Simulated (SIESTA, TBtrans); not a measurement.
# Transport through 21 atomic layers of InAs(001), As-terminated, between W(100) leads (relaxed at zero bias, lead layers held), part 2 of 2

Aim: how much does the transmission of 21 atomic layers of InAs(001), As-terminated, between W(100) leads (relaxed at zero bias, lead layers held) hang on the level of theory, and what does each level cost? The current runs along the third cell vector; the first and last atoms are layers of the leads.

SIESTA 5.4.2 and TBtrans 5.4.2; PBE, numerical atomic orbitals (DZP), PseudoDojo norm-conserving files converted to PSML; other levels are named step by step (the session's first sound run).

So far, conductance (G₀): step 5 (T(E) at 0 V, case PBE, DZP, periodic) 0.00241. Also open channels of the lead: step 5 2.17.

## 6. The junction at zero bias, case basis SZP

This step: PBE, numerical atomic orbitals (SZP), PseudoDojo norm-conserving files converted to PSML; periodic run of the junction (SIESTA 5.4.2).

Changed here: basis SZP. A smaller basis is cheaper as a rule and a larger one more complete; the conductance shows what that is worth. The electrode was run again at this level first.

File DEV.fdf:

```
SystemLabel DEV
NumberOfAtoms 47
NumberOfSpecies 3
%block ChemicalSpeciesLabel
  1 74 W
  2 33 As
  3 49 In
%endblock ChemicalSpeciesLabel
LatticeConstant 1.0 Ang
%block LatticeVectors
  4.497199 0.000000 0.000000
  0.000000 4.497199 0.000000
  0.000000 0.000000 52.895923
%endblock LatticeVectors
AtomicCoordinatesFormat Ang
%block AtomicCoordinatesAndAtomicSpecies
  0.000000 0.000000 0.795000 1
  2.248600 2.248600 0.795000 1
  2.248600 0.000000 2.385000 1
  0.000000 2.248600 2.385000 1
  0.000000 0.000000 3.975000 1
  2.248600 2.248600 3.975000 1
  2.248600 0.000000 5.565000 1
  0.000000 2.248600 5.565000 1
  0.000001 0.000001 7.138191 1
  2.248600 2.248600 7.216359 1
  2.248600 0.000000 8.724613 1
  0.000000 2.248600 8.677802 1
  0.000000 0.000000 10.115232 2
  2.248600 0.000000 12.035017 3
  2.248600 2.248600 13.582876 2
  0.000000 2.248600 15.127017 3
  0.000000 0.000000 16.614802 2
  2.248600 0.000000 18.119122 3
  2.248600 2.248600 19.610573 2
  0.000000 2.248600 21.125342 3
  0.000000 0.000000 22.632731 2
  2.248600 0.000000 24.146443 3
  2.248600 2.248600 25.658535 2
  0.000000 2.248600 27.162312 3
  -0.000000 0.000000 28.667903 2
  2.248600 0.000000 30.174466 3
  2.248600 2.248600 31.686477 2
  0.000000 2.248600 33.187639 3
  0.000000 0.000000 34.701779 2
  2.248600 0.000000 36.182373 3
  2.248600 2.248600 37.716566 2
  0.000000 2.248600 39.269484 3
  0.000000 0.000001 41.193327 2
  2.248600 0.000000 42.623941 1
  0.000000 2.248600 42.574400 1
  0.000000 0.000000 44.167164 1
  2.248601 2.248601 44.084766 1
  2.248600 0.000000 45.747800 1
  0.000000 2.248600 45.752992 1
  0.000000 0.000000 47.330923 1
  2.248600 2.248600 47.330923 1
  2.248600 0.000000 48.920923 1
  0.000000 2.248600 48.920923 1
  0.000000 0.000000 50.510923 1
  2.248600 2.248600 50.510923 1
  2.248600 0.000000 52.100923 1
  0.000000 2.248600 52.100923 1
%endblock AtomicCoordinatesAndAtomicSpecies
XC.Functional GGA
XC.Authors PBE
PAO.BasisSize SZP
PAO.EnergyShift 0.01 Ry
PAO.SplitNorm 0.15
Mesh.Cutoff 300 Ry
ElectronicTemperature 300 K
Spin non-polarized
MaxSCFIterations 200
SCF.MustConverge true
SCF.DM.Tolerance 0.0001
SCF.H.Tolerance 0.001 eV
SCF.Mixer.Method Pulay
SCF.Mixer.Weight 0.05
SCF.Mixer.History 10
WriteMullikenPop 1
%block kgrid.MonkhorstPack
  6 0 0 0.0
  0 6 0 0.0
  0 0 2 0.0
%endblock kgrid.MonkhorstPack
%block TS.Elecs
  Left
  Right
%endblock TS.Elecs
%block TS.Elec.Left
  HS ELEC.TSHS
  DM-init bulk
  chemical-potential Left
  semi-inf-direction -A3
  electrode-position 1
  bulk true
  Eta 0.0001 eV
  Out-of-core true
  tbt.Out-of-core false
%endblock TS.Elec.Left
%block TS.Elec.Right
  HS ELEC.TSHS
  DM-init bulk
  chemical-potential Right
  semi-inf-direction +A3
  electrode-position end -1
  bulk true
  Eta 0.0001 eV
  Out-of-core true
  tbt.Out-of-core false
%endblock TS.Elec.Right
%block TS.ChemPots
  Left
  Right
%endblock TS.ChemPots
%block TS.ChemPot.Left
  mu V/2
  contour.eq
    begin
      C-Left
      T-Left
    end
%endblock TS.ChemPot.Left
%block TS.Contour.C-Left
  part circle
  from -100.0 eV + V/2 to -10 kT + V/2
  points 40
  method g-legendre
%endblock TS.Contour.C-Left
%block TS.Contour.T-Left
  part tail
  from prev to inf
  points 10
  method g-fermi
%endblock TS.Contour.T-Left
%block TS.ChemPot.Right
  mu -V/2
  contour.eq
    begin
      C-Right
      T-Right
    end
%endblock TS.ChemPot.Right
%block TS.Contour.C-Right
  part circle
  from -100.0 eV - V/2 to -10 kT - V/2
  points 40
  method g-legendre
%endblock TS.Contour.C-Right
%block TS.Contour.T-Right
  part tail
  from prev to inf
  points 10
  method g-fermi
%endblock TS.Contour.T-Right
TS.Elecs.Neglect.Principal true
TS.Contours.Eq.Pole 2.5 eV
%block TS.Contours.nEq
  neq
%endblock TS.Contours.nEq
%block TS.Contour.nEq.neq
  part line
  from -|V|/2 - 5 kT to |V|/2 + 5 kT
  delta 0.02 eV
  method mid-rule
%endblock TS.Contour.nEq.neq
Diag.ParallelOverK true
SaveElectrostaticPotential true
DM.UseSaveDM true
SolutionMethod diagon
TS.HS.Save true
```

Run with:

```console
OMP_NUM_THREADS=1 mpirun -n 4 siesta DEV.fdf > szp.scf0.out
```

The job ended after 8.4 min (4 MPI ranks of Arm Neoverse V1, shared host; peak memory 1.7 GiB).

This step gave:

| Quantity | Value |
| --- | --- |
| free energy | -103444.2782 eV |
| Fermi energy | -3.422 eV |
| orbitals | 632 |
| lead step | 0.06159 eV |

Counted from each run's Fermi level, the end layer's on-site energies lie 0.062 eV from those of the bulk electrode, a step that scatters a little. The largest force on an atom between the electrode layers is 0.44 eV/Å.

## 7. T(E) at 0 V, case basis SZP

This step: PBE, numerical atomic orbitals (SZP), PseudoDojo norm-conserving files converted to PSML; Hamiltonian of the periodic cell between leads' self-energies (TBtrans 5.4.2).

File TBT.fdf:

```
TS.Voltage 0 eV
TBT.HS DEV.TSHS
%block TBT.k
  6 0 0 0.0
  0 6 0 0.0
  0 0 1 0.0
%endblock TBT.k
%block TBT.Contour.line
  from -1.02 eV to 1.02 eV
  delta 0.04 eV
  method mid-rule
%endblock TBT.Contour.line
TBT.T.Bulk true
TBT.DOS.Gf true
TBT.T.Eig 3
TBT.Elecs.Eta 0.0001 eV
%include DEV.fdf
```

Run with:

```console
OMP_NUM_THREADS=1 mpirun -n 4 tbtrans TBT.fdf > szp.tbt0.out
```

Run time: 37 s. Hardware: 4 MPI ranks; peak memory 0.24 GiB.

Numbers from this step:

| Item | Value |
| --- | --- |
| transmission at the Fermi level | 0.001130 |
| open channels of the lead | 2.277 |
| conductance | 0.002235 G₀ |
| conductance per area | 8.56e11 S/m² |

One spin. Transmission against energy, zero at the Fermi level:

energy (eV), transmission and a bar:
```
   -1.000      0.002 
   -0.920      0.048 #########
   -0.880      0.012 ##
   -0.800      0.002 
   -0.760      0.014 ###
   -0.720      0.001 
   -0.640      0.001 
   -0.600      0.000 
   -0.520      0.000 
   -0.440      0.001 
   -0.360      0.005 #
   -0.320      0.000 
   -0.240      0.000 
   -0.160      0.000 
   -0.120      0.014 ###
   -0.040      0.003 #
    0.000      0.001 
    0.040      0.002 
    0.120      0.000 
    0.160      0.000 
    0.240      0.000 
    0.320      0.004 #
    0.360      0.006 #
    0.440      0.015 ###
    0.520      0.023 #####
    0.600      0.091 ##################
    0.640      0.073 ##############
    0.720      0.153 ##############################
    0.800      0.116 #######################
    0.880      0.051 ##########
    0.920      0.095 ###################
    1.000      0.152 ##############################
```

The conductance is 0.00223 G0, 7.2 % under that of the case PBE, DZP, periodic. That is a thermal mean; T at the Fermi level itself gives 0.00113 G0, and T(E) is not smooth near it. A single transverse k-point gives 43 % of T at the Fermi level, so the value hangs on the mesh. Per area that is a resistance of 1.17 Ω µm².

## 8. The ladder of levels

This step: transmission of one junction over levels of basis, functional and code, with cost (SIESTA post-processed).

The levels are set side by side. They share one geometry, unless a row names other leads, so they differ by the settings that each row names.

Times from shared hosts. Ladder, by row:

```csv
level,program,"T at E_F, sum over listed spins",conductance (G0),r.m.s. of T(E) from the first row,"core-minutes, all zero-bias steps"
"PBE, DZP, periodic",TBtrans,0.001268,0.002409,0,76.78
basis SZP,TBtrans,0.00113,0.002235,0.02225,36.82
```

1e-10 stands for smaller values and for energies where a level's lead has no channel. Transmission against energy, zero at the Fermi level:

```csv
energy (eV),"PBE, DZP, periodic",basis SZP
-1.000,0.00172,0.00203
-0.960,0.00212,0.0218
-0.880,0.0797,0.0119
-0.840,0.00642,0.00293
-0.800,0.00244,0.00226
-0.720,0.102,0.00110
-0.680,7.1e-4,3.6e-4
-0.640,4.2e-4,6.7e-4
-0.560,6.8e-5,3.3e-5
-0.520,8.5e-5,5.6e-5
-0.440,8.9e-4,5.5e-4
-0.400,0.0152,0.00474
-0.360,0.00384,0.00550
-0.280,3.6e-4,2.1e-4
-0.240,4.5e-4,3.3e-4
-0.200,4.1e-4,3.2e-4
-0.120,0.00599,0.0144
-0.080,0.0132,0.00628
-0.040,0.00375,0.00309
0.000,0.00127,0.00113
0.040,8.7e-4,0.00243
0.080,5.8e-4,4.9e-4
0.120,5.4e-4,4.4e-4
0.200,0.00241,4.5e-4
0.240,0.00438,4.8e-4
0.280,0.00487,5.3e-4
0.360,0.0116,0.00564
0.400,0.0219,0.0103
0.440,0.0338,0.0154
0.520,0.0302,0.0233
0.560,0.0390,0.0271
0.600,0.113,0.0913
0.640,0.0986,0.0732
0.680,0.172,0.103
0.720,0.157,0.153
0.800,0.0856,0.116
0.840,0.0481,0.0603
0.880,0.0572,0.0511
0.960,0.130,0.124
1.000,0.161,0.152
```

## 9. What came out

- conductance, PBE, DZP, periodic: 0.00241 G₀
- conductance, basis SZP: 0.00223 G₀
- largest force component left on a free atom in the relaxation shown, at its settings: 0.0974 eV/Å

**Reading.** The conductance is 0.00241 G0 by PBE, DZP, periodic and spans 0.00223 (basis SZP) to 0.00241 G0 (PBE, DZP, periodic) over the 2 levels of the ladder counted here; side tests aren't counted. So the choice hardly matters here. In the case PBE, DZP, periodic the junction passes 0.11 % of what the lead's channels allow, which is tunnelling. A band edge or a sharp feature lies within a few thermal energies of the Fermi level, so the conductance differs from T(E_F), and it and the thermopower move with small shifts of the levels. Among rungs that give a conductance the cost spans 37 to 77 core-minutes on shared hosts, where costs within about 30 % count as alike and the number of cycles enters too; among the ladder's rungs the cheapest within 10 % of the conductance by PBE, DZP, periodic is basis SZP, a match at the Fermi level that need not hold over the whole curve. In the case basis SZP T(E) doesn't run one way near the Fermi level; it lies from 4.9e-4 to 0.0063 within 0.08 eV. The transverse mesh and the energy step were not refined, so the conductance is not shown to be converged. The join to the bulk electrodes is poor in 1 of the transmission runs shown, as the density of states beside them shows, so differences of a few per cent between cases aren't significant. The barrier is strained to the lead's lattice, with one termination and registry; semilocal functionals give it too small a gap. Spin-orbit coupling is left out. Of the session's 8 records, 1 is not shown: repeated electrode runs and relaxations, cycles of the same form as earlier ones, some side tests of settings, or summaries that rest on unsound runs.

[Logs are printed without paths, hosts, clocks, repeated set-up lines and the standing remarks that a program may print on its own settings, such as how far it seeks lower states.]

[Hosts, paths, dates, database ids (printed as entryN), source tags and the programs' standing remarks are cut or masked in the printed files.]
